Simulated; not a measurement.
# Al chain started as a dimerised line: one chain at several levels of theory, part 2 of 4

Wanted: the relaxed geometry and the open channels of the Al chain started as a dimerised line, by several methods.

DFT PBE, plane waves, PAW; relaxation of a chain's period (the session's first sound run).

So far. Step 2 (Relaxing the period, level PBE, cutoff 420 eV): The cell's length comes to 4.833 Å with no moment. The two atoms stand evenly on a line, so the true period is half of it.

**3. Bands of the perfect wire, level PBE, cutoff 420 eV**

This step: DFT PBE, plane waves, PAW; channels and complex bands of a perfect chain.

At the relaxed period the Bloch states of the perfect chain are found at each energy: those that move forward count the open channels, and those that decay describe how a disturbance dies away inside the wire itself. An energy step of 0.035 eV is under the 0.039 eV that the program asks for its thermal average at 300 K.

File input.yaml:

```yaml
crystal:
  lattice:
    - [7.5, 0.0, 0.0]
    - [0.0, 7.5, 0.0]
    - [0.0, 0.0, 4.8325315297]
  atoms:
    - { symbol: Al, position: [0.5, 0.5, 0.974998629] }
    - { symbol: Al, position: [0.5, 0.5, 0.475001371] }
kpoints:
  mp_grid: { grid: [1, 1, 17] }
  band_path: { path: ["Γ", Z], npoints: 60 }
scf:
  occupations: { method: fermi_dirac, width: 0.05 }
hamiltonian:
  xc: pbe
output:
  transmission:
    e_range: [-2, 2]
    de: 0.035
    kmesh: [1, 1]
    reduced_basis: true
    leads: [[0, 0]]
  dos: { projected: true, e_range: [-6, 4] }
  write_potential: true
  write_density: true
  volumetric_format: npy
  elf: true
```

On the command line:

```console
$ dft run input.yaml --threads 4 --pin off --max-ram 8192MiB --backend cpu --events-out ev --progress --plain --runs-dir out
```

Numbers of over 12 decimals in the logs are rounded to 6 here.

The log of the run:

```text
Warning: the atoms were moved onto the symmetric positions of the space group found under crystal.symmetry.tolerance 1.0e-5 (fractional; no operation is sought that the atoms, as they stand in a round, miss by more than twice it, and no atom is moved by as much as it), and the run uses the moved positions. Before a round's move an operation carried an atom to 1.33e-5 Å from where it should land, the largest such dist [...]
[...]
Crystal: 2 atoms, lattice volume = 271.830 Å³
Basis set: ecut = 420 eV, 5281 PW (Γ)
Bands: 7, of which v1, the nominal top of the filled ones, is band 3 counted from 1 (2 counted from 0)
Symmetry: 32 space group operations
[...]
k-points: 9 of 17
[...]
SCF iter   1: F=—  HF=-1071.131265 eV  |F-HF|=—  |Δ(HF+E_count)|=         —  Δρ=2.03e-3  dr2=1.29e-2  ethr=1.77e-3  ⟨swp⟩=7.6  Hψ=631  notcnv=0
[...]
SCF iter   6: F=-1071.134699 eV  HF=-1071.134699 eV  |F-HF|=9.88e-10  |Δ(HF+E_count)|=   7.93e-9  Δρ=5.25e-7  dr2=1.17e-9  ethr=4.49e-10  ⟨swp⟩=1.1  Hψ=192  notcnv=0
SCF 1 converged in 6 iterations: F = -1071.134699 eV  dr2 = 1.17e-9
[...]
NSCF: frozen V_eff on 61 k-points
transmission: 6 of 36 steps passed
transmission: 12 of 36 steps passed
[...]
transmission: 36 of 36 steps passed
WARN: The output density's exchange-correlation potential varies sharply where the density is thin. Do not read a vacuum level from v_tot or v_xc, or from such a field of the output density. On a cell that repeats whose density bears no net charge and no dipole along the vacuum's axis use v_es (v_loc + v_h of the components); under efield.dipole_correction with no amplitude use v_es + v_field, which holds any externa [...]
SCF converged after 6 iterations
Free energy (F): -1071.134699 eV
[...]
Internal energy: -1071.112375 eV  (E = F + TS)
E sigma→0 (E₀):  -1071.123537 eV
Entropy (-TS):   -0.022324 eV (-11.162 meV/atom)
Fermi energy:    -2.520186 eV
[...]
--- Band table (eV; the first three rows and the last of 9) ---
[...]
--- Transmission ---
  basis      : 497 plane waves across, 6 finite elements along
  points     : 1, standing for a mesh of 1 x 1
  filling    : by the input's occupations and mesh, since the crystals that have channels conduct as metals do. If one of these is a semiconductor, that mesh has misplaced its level
  energies   : 115 from -2.000000 to 1.990000 eV about the Fermi level, 0.035000 eV apart; the leads are filled to 0.000000 eV, and channels, transmission and decay are at -0.005000 eV
  crystal 0  : Al2, at the sites [0, 0], period 4.8325 Å: whole cells are its period
    offset         : up to 0.0000 Å between an atom of the period and one for which it stands
    filled         : 2.4 meV over the level at which it is neutral
    channels       : 2.000000e0 a spin
    conductance    : 2.7549e14 S/m² at 300 K; may be off by some 0.0 % by where its bands' edges are placed, 0.0 % from the distance to neutral
```

Wall time 15 s (4 threads of Arm Neoverse V2, shared host); peak memory 0.41 GiB.

Reading the cycles: dr2 is the Hartree energy of the density residual (eV), the measure of convergence; HF is the Harris–Foulkes estimate of the energy, which meets the free energy F at convergence.

This step gave:

```yaml
energy_at_zero_smearing: -1071.1235 eV
channels_at_the_energy_nearest_the_fermi_level_one_spin: 2
conductance_of_the_lead_as_this_run_defines_it: 2.000 G₀
band_gap: 0 eV
```

Table of open channels of the lead, one spin by energy, zero at the Fermi level:

| energy (eV) | open channels of the lead, one spin |
| --- | --- |
| -2.000 | 1 |
| -1.790 | 1 |
| -1.615 | 1 |
| -1.405 | 1 |
| -1.195 | 0 |
| -0.985 | 0 |
| -0.810 | 0 |
| -0.600 | 0 |
| -0.390 | 0 |
| -0.215 | 2 |
| -0.005 | 2 |
| 0.205 | 2 |
| 0.415 | 2 |
| 0.590 | 2 |
| 0.800 | 3 |
| 1.010 | 3 |
| 1.185 | 3 |
| 1.395 | 3 |
| 1.605 | 3 |
| 1.815 | 3 |

The slowest values at each energy, most degenerate partners merged, listed up to 1.5 1/Å. Table of Im kz of the slowest decaying states by energy, zero at the Fermi level:

| energy (eV) | decay 1 (Å⁻¹) | decay 2 (Å⁻¹) | decay 3 (Å⁻¹) | decay 4 (Å⁻¹) |
| --- | --- | --- | --- | --- |
| -2.000 | 0.676 | 1.12 | 1.25 | 1.37 |
| -1.790 | 0.630 | 1.10 | 1.23 | 1.35 |
| -1.615 | 0.590 | 1.08 | 1.21 | 1.34 |
| -1.405 | 0.538 | 1.05 | 1.19 | 1.32 |
| -1.195 | 0.0507 | 0.479 | 1.02 | 1.17 |
| -0.985 | 0.0845 | 0.413 | 0.996 | 1.14 |
| -0.810 | 0.0998 | 0.348 | 0.973 | 1.12 |
| -0.600 | 0.111 | 0.250 | 0.944 | 1.10 |
| -0.390 | 0.0559 | 0.115 | 0.915 | 1.07 |
| -0.215 | 0.116 | 0.889 | 1.05 | 1.19 |
| -0.005 | 0.111 | 0.858 | 1.02 | 1.17 |
| 0.205 | 0.102 | 0.825 | 0.996 | 1.14 |
| 0.415 | 0.0859 | 0.791 | 0.968 | 1.12 |
| 0.590 | 0.0641 | 0.761 | 0.944 | 1.10 |
| 0.800 | 0.724 | 0.914 | 1.07 | 1.19 |
| 1.010 | 0.684 | 0.883 | 1.05 | 1.17 |
| 1.185 | 0.649 | 0.857 | 1.03 | 1.15 |
| 1.395 | 0.605 | 0.824 | 0.998 | 1.12 |
| 1.605 | 0.557 | 0.790 | 0.970 | 1.10 |
| 1.815 | 0.504 | 0.754 | 0.941 | 1.07 |

Electronic bands along the path, in eV, zero at the Fermi level:

| point | band 1 | band 2 | band 3 | band 4 | band 5 | band 6 | band 7 |
| --- | --- | --- | --- | --- | --- | --- | --- |
| Γ | -6.40 | -1.29 | -0.38 | -0.38 | 0.77 | 2.76 | 3.98 |
| halfway | -6.01 | -3.03 | 0.00 | 0.00 | 2.99 | 2.99 | 3.01 |
| Z | -4.86 | -4.86 | 1.12 | 1.12 | 1.12 | 1.12 | 4.21 |

The electronic bands as a text plot (rows in eV, shown from -6.4 to 3.0 only):

```
    2.8 |***********************  ********
    2.4 |                     ****        *****
    2.0 |                *****                 ******
    1.6 |             ***                            ******
    1.2 |        *****                                     ******
    0.9 |********                                      *********
    0.5 |                                     *********
    0.1 |                       **************
   -0.3 |***********************
   -0.7 |
   -1.1 |*
   -1.5 | *********
   -1.9 |          *****
   -2.3 |               ******
   -2.7 |                     *****
   -3.1 |                          *****
   -3.5 |                               ******
   -3.9 |                                     *****
   -4.2 |                                          *******
   -4.6 |                                                 *******
   -5.0 |                                                 *******
   -5.4 |                                        *********
   -5.8 |                            ************
   -6.2 |****************************
         Γ                                                      Z
```

ELF in the ca plane at fractional y = 0.500, with atoms of Al within 0.2 Å of it. It is the smooth field of the valence electrons, not physical close to the nuclei.

Ten even steps from '_' (0.00) to '@' (0.94), each cell a mean:
```
____________________________
____________________________
............................
::::::::::::::::::::::::::::
--========--------======----
++++******++++++++******++++
**####%%####****####%%####**
**%%%%@@%%##****%%%%@@%%##**
::##@@@@@@**::--**@@@@@@**::
::==@@@@@@::::::--@@@@@@--::
==--@@@@@@::++==--@@@@%%::++
..++@@@@@@==....++@@@@@@==..
++##@@@@@@##++++##@@@@@@##==
**##%%%%%%##****##%%%%%%##**
****######********######****
====++++++========++++++====
::----------::::----------::
............................
____________________________
____________________________
____________________________
```
Columns run along c (4.8 Å), rows up along a (7.5 Å). Atoms in or near the plane, at fractional coordinates: Al at (0.97, 0.50), Al at (0.47, 0.50).

Electrostatic potential energy in the ca plane at fractional y = 0.500, with atoms of Al within 0.2 Å of it. With pseudopotentials it is smooth inside the atoms' cores, unlike the true potential.

Ten even steps from '0' (-20 eV) to '9' (2 eV), each cell a mean:
```
99999999999999
99999999999999
99999999999999
99999999999999
99999999999999
99999999999999
78898877889887
35787533578753
01564000156400
30252033025203
40251154025115
10463011046301
13676311367631
67888766788876
88999888899988
99999999999999
99999999999999
99999999999999
99999999999999
99999999999999
99999999999999
```
Columns run along c (4.8 Å; values clipped at the 3rd and 97th percentile), rows up along a (7.5 Å). Atoms in or near the plane, at fractional coordinates: Al at (0.97, 0.50), Al at (0.47, 0.50).

Valence density in the ca plane at fractional y = 0.500, with atoms of Al within 0.2 Å of it. It is the smooth field of the valence electrons, not physical close to the nuclei.

Ten even steps from '_' (0.00 e/Å³) to '@' (0.38 e/Å³), each cell a mean:
```
____________________________
____________________________
____________________________
____________________________
____________________________
..__________....__________..
::::::::::::::::::::::::::::
--========------========----
--++******==----++******==--
::==%%@@%%==::::==%%@@%%==::
::==%%@@%%--::::==%%@@%%==::
::++##%%##==::::++##%%##==::
--==++++++==----==++++++==--
::::::::::::::::::::::::::::
............................
____________________________
____________________________
____________________________
____________________________
____________________________
____________________________
```
Columns run along c (4.8 Å), rows up along a (7.5 Å). Atoms in or near the plane, at fractional coordinates: Al at (0.97, 0.50), Al at (0.47, 0.50).

By hand: the program gives 2.7549 × 10^14 S/m² over the cell's cross-section of 56.25 Å² = 5.625 × 10^-19 m², so one cell conducts 1.550 × 10^-4 S. Divided by G0 = 2e²/h = 7.748 × 10^-5 S this is 2.00 G0, a resistance of 6.45 kΩ.

At the computed energy nearest the Fermi level there are 2 channels a spin, and the thermal average gives 2.00 G₀.

**4. Relaxing the period**

This step: DFT LDA, plane waves, PAW; relaxation of a chain's period.

The relaxation is repeated under another functional. LDA has no gradient terms and tends to overbind, so it marks the short end of the likely bond lengths.

File input.yaml:

```yaml
crystal:
  lattice:
    - [7.5, 0.0, 0.0]
    - [0.0, 7.5, 0.0]
    - [0.0, 0.0, 4.598]
  atoms:
    - { symbol: Al, position: [0.5, 0.5, 0.0], spin: 0.5 }
    - { symbol: Al, position: [0.5, 0.5, 0.45], spin: 0.5 }
magnetization:
  spin_polarized: true
kpoints:
  mp_grid: { grid: [1, 1, 18] }
scf:
  occupations: { method: fermi_dirac, width: 0.05 }
hamiltonian:
  xc: lda
relax:
  cell: { fix: [a, b, alpha, beta, gamma] }
  max_steps: 60
```

The log of the run:

```text
[...]
Crystal: 2 atoms, lattice volume = 258.637 Å³
Basis set: ecut = 420 eV, 5111 PW (Γ)
Bands: 8, of which v1, the nominal top of the filled ones, is band 3 counted from 1 (2 counted from 0)
Symmetry: 16 space group operations
[...]
k-points: 10 of 18
[...]
Starting moments: Σ|m| = 1 μB on 2 of 2 sites
[...]
0.000000       0.206537       0.000000
        0.000000       0.000000       0.002601
  P = ⅓ Tr σ = 0.1386 GPa (1.386 kbar)
--- Relaxed structure (4 steps of the walk, 4 accepted, 1 SCFs on fresh bases) ---
[...]
cell:  # Å, volume = 268.9298 Å³
    - [7.5, 0.0, 0.0]
    - [0.0, 7.5, 0.0]
    - [0.0, 0.0, 4.780975]
  atoms:
    - { symbol: Al, position: [0.5, 0.5, -0.024997] }
    - { symbol: Al, position: [0.5, 0.5, 0.474997] }
[key lines of the parts left out:]
SCF converged after 4 iterations
Magnetization: -0.0000 μB (3.0000 up, 3.0000 down)
Free energy (F): -1021.399818 eV
Fermi energy:    -2.655633 eV
```

It took 8.9 s on 4 threads; peak memory 0.39 GiB.

Step by step:

| step | energy less that of the first step (eV) | largest force component (eV/Å) | pressure (GPa) | volume (Å³) |
| --- | --- | --- | --- | --- |
| 1 | 0.0000 | 5.7844 | 1.82 | 258.64 |
| 2 | -0.6942 | 0.1679 | 0.70 | 262.46 |
| 3 | -0.7210 | 0.1455 | 0.37 | 266.10 |
| 4 | -0.7274 | 0.0005 | 0.13 | 268.93 |
| 5* | -0.7283 | 0.0005 | 0.14 | 268.93 |

Relaxation steps marked * repeat the geometry before them on a plane-wave basis chosen anew for their cell, so energy and pressure can jump there.

The run keeps the 16 symmetry operations that it works with, so distortions that break them were not tested.

| cell as run | before | after | change |
| --- | --- | --- | --- |
| c (Å) | 4.598 | 4.781 | +4.0 % |

The atoms that moved most (Å, along periodic axes as changes of fractional coordinates times the final cell, across vacuum about the mean position):

| atom | dx | dy | dz | length |
| --- | --- | --- | --- | --- |
| Al1 | 0.000 | 0.000 | -0.120 | 0.120 |
| Al2 | 0.000 | 0.000 | 0.120 | 0.120 |

Final coordinates:

```cif
data_structure
_symmetry_space_group_name_H-M 'P 1'
_symmetry_Int_Tables_number 1
_cell_length_a 7.5000
_cell_length_b 7.5000
_cell_length_c 4.7810
_cell_angle_alpha 90.000
_cell_angle_beta 90.000
_cell_angle_gamma 90.000
_cell_volume 268.93
loop_
_atom_site_label
_atom_site_type_symbol
_atom_site_fract_x
_atom_site_fract_y
_atom_site_fract_z
_atom_site_occupancy
Al1 Al 0.50000 0.50000 0.97500 1
Al2 Al 0.50000 0.50000 0.47500 1
```

The cell's length comes to 4.781 Å, -1.1 % against the first run, with no moment. The two atoms stand evenly on a line, so the true period is half of it.

**5. Bands of the perfect wire, level LDA, cutoff 420 eV**

This step: DFT LDA, plane waves, PAW; channels and complex bands of a perfect chain.

The channels are counted again under LDA, at the period that it gave.

File input.yaml:

```yaml
crystal:
  lattice:
    - [7.5, 0.0, 0.0]
    - [0.0, 7.5, 0.0]
    - [0.0, 0.0, 4.7809748616]
  atoms:
    - { symbol: Al, position: [0.5, 0.5, 0.975003192] }
    - { symbol: Al, position: [0.5, 0.5, 0.474996808] }
kpoints:
  mp_grid: { grid: [1, 1, 17] }
  band_path: { path: ["Γ", Z], npoints: 60 }
scf:
  occupations: { method: fermi_dirac, width: 0.05 }
hamiltonian:
  xc: lda
output:
  transmission:
    e_range: [-2, 2]
    de: 0.035
    kmesh: [1, 1]
    reduced_basis: true
    leads: [[0, 0]]
  dos: { projected: true, e_range: [-6, 4] }
```

The log of the run:

```text
[...]
Crystal: 2 atoms, lattice volume = 268.930 Å³
Basis set: ecut = 420 eV, 5247 PW (Γ)
Bands: 7, of which v1, the nominal top of the filled ones, is band 3 counted from 1 (2 counted from 0)
Symmetry: 32 space group operations
[...]
k-points: 9 of 17
[...]
Fermi energy:    -2.659331 eV
[...]
--- Band table (eV; the first three rows and the last of 9) ---
[...]
--- Transmission ---
  basis      : 497 plane waves across, 6 finite elements along
  points     : 1, standing for a mesh of 1 x 1
[...]
crystal 0  : Al2, at the sites [0, 0], period 4.7810 Å: whole cells are its period
[...]
filled         : 2.0 meV over the level at which it is neutral
    channels       : 2.000000e0 a spin
[...]
[key lines of the parts left out:]
SCF converged after 6 iterations
Free energy (F): -1021.399848 eV
```

Wall time 15 s (4 threads); peak memory 0.4 GiB.

At the computed energy nearest the Fermi level there are 2 channels a spin, and the thermal average gives 2.00 G₀.

**6. Relaxation of atoms and period**

This step: DFT PBEsol, plane waves, PAW; relaxation of a chain's period.

The relaxation is repeated under another functional. PBEsol weakens PBE's gradient terms and usually lands between LDA and PBE.

File input.yaml:

```yaml
crystal:
  lattice:
    - [7.5, 0.0, 0.0]
    - [0.0, 7.5, 0.0]
    - [0.0, 0.0, 4.598]
  atoms:
    - { symbol: Al, position: [0.5, 0.5, 0.0], spin: 0.5 }
    - { symbol: Al, position: [0.5, 0.5, 0.45], spin: 0.5 }
magnetization:
  spin_polarized: true
kpoints:
  mp_grid: { grid: [1, 1, 18] }
scf:
  occupations: { method: fermi_dirac, width: 0.05 }
hamiltonian:
  xc: pbesol
relax:
  cell: { fix: [a, b, alpha, beta, gamma] }
  max_steps: 60
```

The log of the run:

```text
[...]
Crystal: 2 atoms, lattice volume = 258.637 Å³
Basis set: ecut = 420 eV, 5111 PW (Γ), exchange–correlation on 108×108×64 points (8 copies of the dense FFT grid, shifted against one another)
Bands: 8, of which v1, the nominal top of the filled ones, is band 3 counted from 1 (2 counted from 0)
Symmetry: 16 space group operations
[...]
0.000000       0.199515       0.000000
        0.000000       0.000000       0.000616
  P = ⅓ Tr σ = 0.1332 GPa (1.332 kbar)
--- Relaxed structure (4 steps of the walk, 4 accepted, 1 SCFs on fresh bases) ---
[...]
cell:  # Å, volume = 270.9548 Å³
    - [7.5, 0.0, 0.0]
    - [0.0, 7.5, 0.0]
    - [0.0, 0.0, 4.816974]
  atoms:
    - { symbol: Al, position: [0.5, 0.5, -0.024998] }
    - { symbol: Al, position: [0.5, 0.5, 0.474998] }
[key lines of the parts left out:]
SCF converged after 6 iterations
Magnetization: -0.0000 μB (3.0000 up, 3.0000 down)
Free energy (F): -1044.785039 eV
Fermi energy:    -2.550629 eV
```

Wall time 12 s (4 threads); peak memory 0.44 GiB; 24 s of CPU time.

Relaxation path:

| step | energy less that of the first step (eV) | largest force component (eV/Å) | pressure (GPa) | volume (Å³) |
| --- | --- | --- | --- | --- |
| 1 | 0.0000 | 5.9433 | 2.01 | 258.64 |
| 2 | -0.7459 | 0.1707 | 0.72 | 264.07 |
| 3 | -0.7752 | 0.1290 | 0.38 | 267.82 |
| 4 | -0.7826 | 0.0003 | 0.13 | 270.95 |
| 5* | -0.7837 | 0.0003 | 0.13 | 270.95 |

Relaxation steps marked * repeat the geometry before them on a plane-wave basis chosen anew for their cell, so energy and pressure can jump there.

The run keeps the 16 symmetry operations that it works with, so distortions that break them were not tested.

| cell as run | before | after | change |
| --- | --- | --- | --- |
| c (Å) | 4.598 | 4.817 | +4.8 % |

The atoms that moved most (Å, along periodic axes as changes of fractional coordinates times the final cell, across vacuum about the mean position):

| atom | dx | dy | dz | length |
| --- | --- | --- | --- | --- |
| Al1 | 0.000 | 0.000 | -0.120 | 0.120 |
| Al2 | 0.000 | 0.000 | 0.120 | 0.120 |

Final coordinates:

```xyz
2
Lattice="7.5000 0.0000 0.0000 0.0000 7.5000 0.0000 0.0000 0.0000 4.8170" Properties=species:S:1:pos:R:3
Al    3.7500    3.7500   -0.1204
Al    3.7500    3.7500    2.2881
```

The cell's length comes to 4.817 Å, -0.3 % against the first run, with no moment. The two atoms stand evenly on a line, so the true period is half of it.

**7. The wire at its relaxed period, level PBEsol, cutoff 420 eV**

This step: DFT PBEsol, plane waves, PAW; channels and complex bands of a perfect chain.

The channels are counted again under PBEsol, at the period that it gave.

File input.yaml:

```yaml
crystal:
  lattice:
    - [7.5, 0.0, 0.0]
    - [0.0, 7.5, 0.0]
    - [0.0, 0.0, 4.8169739919]
  atoms:
    - { symbol: Al, position: [0.5, 0.5, 0.975001794] }
    - { symbol: Al, position: [0.5, 0.5, 0.474998206] }
kpoints:
  mp_grid: { grid: [1, 1, 17] }
  band_path: { path: ["Γ", Z], npoints: 60 }
scf:
  occupations: { method: fermi_dirac, width: 0.05 }
hamiltonian:
  xc: pbesol
output:
  transmission:
    e_range: [-2, 2]
    de: 0.035
    kmesh: [1, 1]
    reduced_basis: true
    leads: [[0, 0]]
  dos: { projected: true, e_range: [-6, 4] }
```

The log of the run:

```text
[...]
Crystal: 2 atoms, lattice volume = 270.955 Å³
Basis set: ecut = 420 eV, 5273 PW (Γ)
Bands: 7, of which v1, the nominal top of the filled ones, is band 3 counted from 1 (2 counted from 0)
Symmetry: 32 space group operations
[...]
k-points: 9 of 17
[...]
Fermi energy:    -2.554032 eV
[...]
--- Band table (eV; the first three rows and the last of 9) ---
[...]
--- Transmission ---
  basis      : 497 plane waves across, 6 finite elements along
  points     : 1, standing for a mesh of 1 x 1
[...]
crystal 0  : Al2, at the sites [0, 0], period 4.8170 Å: whole cells are its period
[...]
filled         : 2.3 meV over the level at which it is neutral
    channels       : 2.000000e0 a spin
[...]
[key lines of the parts left out:]
SCF converged after 6 iterations
Free energy (F): -1044.785031 eV
```

The job ended after 14 s (4 threads; peak memory 0.4 GiB).

Table of open channels of the lead, one spin by energy, zero at the Fermi level:

| energy (eV) | open channels of the lead, one spin |
| --- | --- |
| -2.000 | 1 |
| -1.790 | 1 |
| -1.615 | 1 |
| -1.405 | 1 |
| -1.195 | 0 |
| -0.985 | 0 |
| -0.810 | 0 |
| -0.600 | 0 |
| -0.390 | 0 |
| -0.215 | 2 |
| -0.005 | 2 |
| 0.205 | 2 |
| 0.415 | 2 |
| 0.590 | 2 |
| 0.800 | 2 |
| 1.010 | 3 |
| 1.185 | 3 |
| 1.395 | 3 |
| 1.605 | 3 |
| 1.815 | 3 |

At the computed energy nearest the Fermi level there are 2 channels a spin, and the thermal average gives 2.00 G₀.

(Continued in part 3 of 4.)

[Logs are printed without paths, hosts, clocks, repeated set-up lines and the standing remarks that a program may print on its own settings, such as how far it seeks lower states.]

[Hosts, paths, dates, database ids (printed as entryN), source tags and the programs' standing remarks are cut or masked in the printed files.]
